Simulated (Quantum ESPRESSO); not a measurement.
# GaP: band edges, effective masses and transport, part 2 of 7

Aim: where do the bands of GaP have their extrema, how heavy are electrons and holes, and what Seebeck coefficient follows?

Quantum ESPRESSO 7.5; DFT PBEsol, scalar-relativistic, plane waves, GBRV ultrasoft pseudopotentials.

So far, gap on the ground-state mesh (eV): step 2 (a first look on a coarse mesh) 1.51.

## Step 3: Relaxation

Band edges move by tens of meV for each per cent of volume, so cell and ions are relaxed before anything is read from the bands.

relax.in

```
&CONTROL
  calculation   = 'vc-relax'
  prefix        = 'x'
  outdir        = './tmp'
  pseudo_dir    = './pseudo'
  tprnfor       = .true.
  tstress       = .true.
  forc_conv_thr = 2.0d-05
  etot_conv_thr = 1.0d-07
  nstep         = 40
/
&SYSTEM
  ibrav       = 0
  nat         = 2
  ntyp        = 2
  ecutwfc     = 45.0
  ecutrho     = 270.0
  occupations = 'fixed'
  nbnd        = 14
/
&ELECTRONS
  conv_thr         = 1.0d-11
  mixing_beta      = 0.7
  electron_maxstep = 100
/
&IONS
/
&CELL
  press_conv_thr = 0.1
/
ATOMIC_SPECIES
 Ga     69.7230  Ga.upf
 P      30.9738  P.upf
CELL_PARAMETERS angstrom
     0.000000000    2.725500000    2.725500000
     2.725500000    0.000000000    2.725500000
     2.725500000    2.725500000    0.000000000
ATOMIC_POSITIONS crystal
 Ga     0.000000000   0.000000000   0.000000000
 P      0.250000000   0.250000000   0.250000000
K_POINTS automatic
 8 8 8 0 0 0
```

On the command line:

```console
OMP_NUM_THREADS=1 mpirun -n 4 pw.x -nk 4 -in relax.in > relax.out
```

Output:

```text
[banner, memory and clock lines left out]
Program PWSCF v.7.5

     Message from routine setup:
     using ibrav=0 with symmetry is DISCOURAGED, use correct ibrav instead

     G-vector sticks info

     bravais-lattice index     =            0
     lattice parameter (alat)  =       7.2838  a.u.
     unit-cell volume          =     273.2531 (a.u.)^3
     number of atoms/cell      =            2
     number of atomic types    =            2
     number of electrons       =        24.00
     number of Kohn-Sham states=           14
     kinetic-energy cutoff     =      45.0000  Ry
     charge density cutoff     =     270.0000  Ry
     scf convergence threshold =      1.0E-11
     mixing beta               =       0.7000
     number of iterations used =            8  plain     mixing
     energy convergence thresh.=      1.0E-07
     force convergence thresh. =      2.0E-05
     press convergence thresh. =      1.0E-01
     Exchange-correlation= SLA  PW   PSX  PSC
                           (   1   4  10   8   0   0   0)
     nstep                     =           40

     celldm(1)=   7.283834  celldm(2)=   0.000000  celldm(3)=   0.000000
     celldm(4)=   0.000000  celldm(5)=   0.000000  celldm(6)=   0.000000

     crystal axes: (cart. coord. in units of alat)
               a(1) = (   0.000000   0.707107   0.707107 )
               a(2) = (   0.707107   0.000000   0.707107 )
               a(3) = (   0.707107   0.707107   0.000000 )

     reciprocal axes: (cart. coord. in units 2 pi/alat)
               b(1) = ( -0.707107  0.707107  0.707107 )
               b(2) = (  0.707107 -0.707107  0.707107 )
               b(3) = (  0.707107  0.707107 -0.707107 )

     PseudoPot. # 1 for Ga read from file:
     ./pseudo/Ga.upf
     Pseudo is Ultrasoft + core correction, Zval = 19.0
     Using radial grid of  871 points,  6 beta functions with:
                l(1) =   0
                l(2) =   0
                l(3) =   1
                l(4) =   1
                l(5) =   2
                l(6) =   2
     Q(r) pseudized with  8 coefficients,  rinner =    1.250   1.250   1.250
                                                       1.250   1.250

     PseudoPot. # 2 for P  read from file:
     ./pseudo/P.upf
     Pseudo is Ultrasoft + core correction, Zval =  5.0
     Using radial grid of  903 points,  6 beta functions with:
                l(1) =   0
                l(2) =   0
                l(3) =   1
                l(4) =   1
                l(5) =   2
                l(6) =   2
     Q(r) pseudized with  8 coefficients,  rinner =    1.300   1.300   1.300
                                                       1.300   1.300

     atomic species   valence    mass     pseudopotential
     Ga               19.00    69.72300     Ga( 1.00)
     P                 5.00    30.97380     P ( 1.00)

     24 Sym. Ops. (no inversion) found

   Cartesian axes

     site n.     atom                  positions (alat units)
         1        Ga     tau(   1) = (   0.0000000   0.0000000   0.0000000  )
         2        P      tau(   2) = (   0.3535534   0.3535534   0.3535534  )

     number of k points=    29
                       cart. coord. in units 2pi/alat
        k(    1) = (   0.0000000   0.0000000   0.0000000), wk =   0.0039062
        k(    2) = (   0.0883883   0.0883883  -0.0883883), wk =   0.0312500
        k(    3) = (   0.1767767   0.1767767  -0.1767767), wk =   0.0312500
        k(    4) = (   0.2651650   0.2651650  -0.2651650), wk =   0.0312500
        k(    5) = (  -0.3535534  -0.3535534   0.3535534), wk =   0.0156250
        k(    6) = (   0.1767767   0.0000000   0.0000000), wk =   0.0234375
        k(    7) = (   0.2651650   0.0883883  -0.0883883), wk =   0.0937500
        k(    8) = (   0.3535534   0.1767767  -0.1767767), wk =   0.0937500
        k(    9) = (  -0.2651650  -0.4419417   0.4419417), wk =   0.0937500
        k(   10) = (  -0.1767767  -0.3535534   0.3535534), wk =   0.0937500
        k(   11) = (  -0.0883883  -0.2651650   0.2651650), wk =   0.0937500
        k(   12) = (   0.0000000  -0.1767767   0.1767767), wk =   0.0468750
        k(   13) = (   0.3535534   0.0000000   0.0000000), wk =   0.0234375
        k(   14) = (   0.4419417   0.0883883  -0.0883883), wk =   0.0937500
        k(   15) = (  -0.1767767  -0.5303301   0.5303301), wk =   0.0937500
        k(   16) = (  -0.0883883  -0.4419417   0.4419417), wk =   0.0937500
[...]
Dense  grid:    20395 G-vectors     FFT dimensions: (  40,  40,  40)

     Smooth grid:    11113 G-vectors     FFT dimensions: (  32,  32,  32)

     Initial potential from superposition of free atoms

     starting charge      22.9998, renormalised to      24.0000
     Starting wfcs are   16 randomized atomic wfcs

     per-process dynamical memory:    36.6 Mb

     Self-consistent Calculation

     iteration #  1     ecut=    45.00 Ry     beta= 0.70
     Davidson diagonalization with overlap
     ethr =  1.00E-02,  avg # of iterations =  3.1

     total energy              =    -425.75348618 Ry
     estimated scf accuracy    <       7.18758776 Ry

     iteration #  2     ecut=    45.00 Ry     beta= 0.70
     Davidson diagonalization with overlap
     ethr =  1.00E-02,  avg # of iterations =  3.1

     total energy              =    -429.77299239 Ry
     estimated scf accuracy    <       7.24365559 Ry

     iteration #  3     ecut=    45.00 Ry     beta= 0.70
     Davidson diagonalization with overlap
     ethr =  1.00E-02,  avg # of iterations =  2.3

     total energy              =    -430.54822110 Ry
     estimated scf accuracy    <       0.50448858 Ry

     iteration #  4     ecut=    45.00 Ry     beta= 0.70
     Davidson diagonalization with overlap
     ethr =  2.10E-03,  avg # of iterations =  1.4

     total energy              =    -430.50450270 Ry
     estimated scf accuracy    <       0.14116268 Ry

     iteration #  5     ecut=    45.00 Ry     beta= 0.70
     Davidson diagonalization with overlap
     ethr =  5.88E-04,  avg # of iterations =  2.0

     total energy              =    -430.52946226 Ry
     estimated scf accuracy    <       0.00314338 Ry

     iteration #  6     ecut=    45.00 Ry     beta= 0.70
     Davidson diagonalization with overlap
     ethr =  1.31E-05,  avg # of iterations =  5.2

     total energy              =    -430.53098190 Ry
     estimated scf accuracy    <       0.00011678 Ry

     iteration #  7     ecut=    45.00 Ry     beta= 0.70
     Davidson diagonalization with overlap
     ethr =  4.87E-07,  avg # of iterations =  4.8

     total energy              =    -430.53101694 Ry
     estimated scf accuracy    <       0.00008194 Ry

[...]
1.300   1.300

     atomic species   valence    mass     pseudopotential
     Ga               19.00    69.72300     Ga( 1.00)
     P                 5.00    30.97380     P ( 1.00)

     24 Sym. Ops. (no inversion) found

   Cartesian axes

     site n.     atom                  positions (alat units)
         1        Ga     tau(   1) = (  -0.0000000  -0.0000000   0.0000000  )
         2        P      tau(   2) = (   0.3521749   0.3521749   0.3521749  )

     number of k points=    29
                       cart. coord. in units 2pi/alat
[...]
k(   22) = (   0.3549373   0.1774686   0.0000000), wk =   0.0937500
        k(   23) = (  -0.2662030  -0.4436716   0.6211403), wk =   0.1875000
        k(   24) = (  -0.1774686  -0.3549373   0.5324059), wk =   0.0937500
        k(   25) = (  -0.1774686  -0.5324059   0.7098746), wk =   0.0937500
        k(   26) = (  -0.0887343  -0.4436716   0.6211403), wk =   0.1875000
        k(   27) = (   0.0000000  -0.3549373   0.5324059), wk =   0.0937500
        k(   28) = (  -0.7098746   0.1774686  -0.0000000), wk =   0.0468750
        k(   29) = (  -0.7098746   0.3549373  -0.0000000), wk =   0.0234375

     Dense  grid:    20179 G-vectors     FFT dimensions: (  40,  40,  40)

     Smooth grid:    11017 G-vectors     FFT dimensions: (  32,  32,  32)

     Initial potential from superposition of free atoms

     starting charge      22.9998, renormalised to      24.0000
     Starting wfcs are   16 randomized atomic wfcs

     per-process dynamical memory:    41.3 Mb

     Self-consistent Calculation

[...]
total energy              =    -430.53102216 Ry
[...]
iteration # 10     ecut=    45.00 Ry     beta= 0.70
     Davidson diagonalization with overlap
     ethr =  6.10E-09,  avg # of iterations =  3.5

     total energy              =    -430.53102258 Ry
     estimated scf accuracy    <       0.00000018 Ry

     iteration # 11     ecut=    45.00 Ry     beta= 0.70
     Davidson diagonalization with overlap
     ethr =  7.53E-10,  avg # of iterations =  3.6

     total energy              =    -430.53102260 Ry
     estimated scf accuracy    <       0.00000005 Ry

     iteration # 12     ecut=    45.00 Ry     beta= 0.70
     Davidson diagonalization with overlap
     ethr =  1.98E-10,  avg # of iterations =  2.4

     total energy              =    -430.53102261 Ry
     estimated scf accuracy    <          1.1E-09 Ry

     iteration # 13     ecut=    45.00 Ry     beta= 0.70
     Davidson diagonalization with overlap
     ethr =  4.59E-12,  avg # of iterations =  5.7

     total energy              =    -430.53102261 Ry
     estimated scf accuracy    <          1.5E-10 Ry

     iteration # 14     ecut=    45.00 Ry     beta= 0.70
     Davidson diagonalization with overlap
     ethr =  6.27E-13,  avg # of iterations =  3.3

     total energy              =    -430.53102261 Ry
     estimated scf accuracy    <          8.4E-12 Ry

     iteration # 15     ecut=    45.00 Ry     beta= 0.70
     Davidson diagonalization with overlap
     ethr =  1.00E-13,  avg # of iterations =  2.9

     total energy              =    -430.53102261 Ry
     estimated scf accuracy    <          8.5E-12 Ry

     iteration # 16     ecut=    45.00 Ry     beta= 0.70
     Davidson diagonalization with overlap
     ethr =  1.00E-13,  avg # of iterations =  2.0

     total energy              =    -430.53102261 Ry
     estimated scf accuracy    <          7.1E-13 Ry

     iteration # 17     ecut=    45.00 Ry     beta= 0.70
     Davidson diagonalization with overlap
     ethr =  1.00E-13,  avg # of iterations =  1.0

     End of self-consistent calculation

          k = 0.0000 0.0000 0.0000 (  1411 PWs)   bands (ev):

[...]
k = 0.0887 0.0887-0.0887 (  1387 PWs)   bands (ev):

[...]
k = 0.1775 0.1775-0.1775 (  1375 PWs)   bands (ev):

[...]
k = 0.2662 0.2662-0.2662 (  1377 PWs)   bands (ev):

[...]
k = 0.1775 0.0000 0.0000 (  1387 PWs)   bands (ev):

[...]
k = 0.2662 0.0887-0.0887 (  1370 PWs)   bands (ev):

[...]
k = 0.3549 0.1775-0.1775 (  1382 PWs)   bands (ev):

[...]
k =-0.0887-0.2662 0.2662 (  1374 PWs)   bands (ev):

[...]
k = 0.0000-0.1775 0.1775 (  1375 PWs)   bands (ev):

[...]
k = 0.3549 0.0000 0.0000 (  1355 PWs)   bands (ev):

[...]
k = 0.4437 0.0887-0.0887 (  1375 PWs)   bands (ev):

[...]
k =-0.1775-0.5324 0.5324 (  1374 PWs)   bands (ev):

[...]
k =-0.0887-0.4437 0.4437 (  1371 PWs)   bands (ev):

[...]
k = 0.0000-0.3549 0.3549 (  1368 PWs)   bands (ev):

[...]
k = 0.5324-0.0000 0.0000 (  1363 PWs)   bands (ev):

[...]
k =-0.0887-0.6211 0.6211 (  1368 PWs)   bands (ev):

[...]
k = 0.0000-0.5324 0.5324 (  1360 PWs)   bands (ev):

[...]
k =-0.7099 0.0000 0.0000 (  1362 PWs)   bands (ev):

[...]
k = 0.3549 0.1775 0.0000 (  1371 PWs)   bands (ev):

   -86.0828 -86.0828 -86.0825  -6.8024  -6.7022  -6.6979  -6.6369  -6.6155
[...]
k =-0.2662-0.4437 0.6211 (  1379 PWs)   bands (ev):

   -86.0829 -86.0828 -86.0827  -6.8187  -6.6983  -6.6882  -6.6347  -6.6157
[...]
k =-0.1775-0.3549 0.5324 (  1382 PWs)   bands (ev):

   -86.0830 -86.0828 -86.0827  -6.8247  -6.6978  -6.6848  -6.6308  -6.6175
[...]
k =-0.1775-0.5324 0.7099 (  1377 PWs)   bands (ev):

   -86.0829 -86.0827 -86.0827  -6.8341  -6.6837  -6.6745  -6.6485  -6.6094
    -2.4484   1.8945   4.6374   5.2260  10.5169  11.1676

          k =-0.0887-0.4437 0.6211 (  1380 PWs)   bands (ev):

   -86.0829 -86.0828 -86.0827  -6.8346  -6.6882  -6.6710  -6.6428  -6.6139
    -1.8969   1.2709   3.9641   5.0350  10.9216  12.6133

          k = 0.0000-0.3549 0.5324 (  1375 PWs)   bands (ev):

   -86.0829 -86.0827 -86.0826  -6.8281  -6.6941  -6.6757  -6.6366  -6.6182
    -2.0889   1.4801   3.8066   5.4019  11.3355  13.2205

          k =-0.7099 0.1775-0.0000 (  1370 PWs)   bands (ev):

   -86.0827 -86.0827 -86.0826  -6.8459  -6.6746  -6.6665  -6.6518  -6.6076
    -1.7143   1.0284   4.5367   4.6066  10.4274  10.6451

          k =-0.7099 0.3549-0.0000 (  1384 PWs)   bands (ev):

   -86.0830 -86.0828 -86.0828  -6.8349  -6.6898  -6.6673  -6.6416  -6.6160
    -1.6632   1.1435   4.1094   4.2594  12.3886  12.6612

     highest occupied, lowest unoccupied level (ev):     7.7888    9.2826

!    total energy              =    -430.53102261 Ry
     estimated scf accuracy    <          7.9E-14 Ry

     The total energy is the sum of the following terms:
     one-electron contribution =    -395.23903766 Ry
     hartree contribution      =     205.94947431 Ry
     xc contribution           =     -53.91327917 Ry
     ewald contribution        =    -187.32818009 Ry

     convergence has been achieved in  17 iterations

     Forces acting on atoms (cartesian axes, Ry/au):

     atom    1 type  1   force =     0.00000000   -0.00000000    0.00000000
     atom    2 type  2   force =    -0.00000000    0.00000000   -0.00000000

     Total force =     0.000000     Total SCF correction =     0.000000

     Computing stress (Cartesian axis) and pressure

          total   stress  (Ry/bohr**3)                   (kbar)     P=       -0.22
  -0.00000149   0.00000000  -0.00000000           -0.22        0.00       -0.00
   0.00000000  -0.00000149  -0.00000000            0.00       -0.22       -0.00
  -0.00000000  -0.00000000  -0.00000149           -0.00       -0.00       -0.22

     XML data file, charge density, pseudopotentials, collected wavefunctions
```

Elapsed: 18 s, on 4 MPI ranks of Arm Neoverse V1, shared host; peak memory 0.08 GiB.

Relaxation path:

```
step  energy less that of the first step (eV)  largest force (eV/Å)  volume (Å³)
   1                                   0.0000                0.0000        40.49
   2                                  -0.0010                0.0000        40.28
   3                                  -0.0015                0.0000        40.01
   4                                  -0.0015                0.0000        40.02
   5                                   0.0001                0.0000        40.02
```

```
conventional cell, symmetrised  before  after  change
                         a (Å)   5.451  5.430  -0.4 %
                         b (Å)   5.451  5.430  -0.4 %
                         c (Å)   5.451  5.430  -0.4 %
              volume (Å³/atom)   20.25  20.01  -1.2 %
```

Final coordinates:

```xyz
2
Lattice="0.0000 2.7149 2.7149 2.7149 0.0000 2.7149 2.7149 2.7149 0.0000" Properties=species:S:1:pos:R:3 pbc="T T T"
Ga    0.0000    0.0000    0.0000
P     1.3574    1.3574    1.3574
```

This step gave:

```yaml
free_energy: -5857.6730 eV
energy_per_atom: -2928.8365 eV
volume_per_atom: 20.01 Å³
pressure: -0.02200 GPa
gap_on_the_ground_state_mesh: 1.494 eV
```

The cell shrank by 1.2 % in volume.

(Part 2 of 7 ends here.)

[Launcher and loader lines and one remark on files are left out of these logs.]

[Logs are printed without paths, hosts, clocks, repeated set-up lines and the standing remarks that a program may print on its own settings, such as how far it seeks lower states.]

[Hosts, paths, dates, database ids (printed as entryN), source tags and the programs' standing remarks are cut or masked in the printed files.]
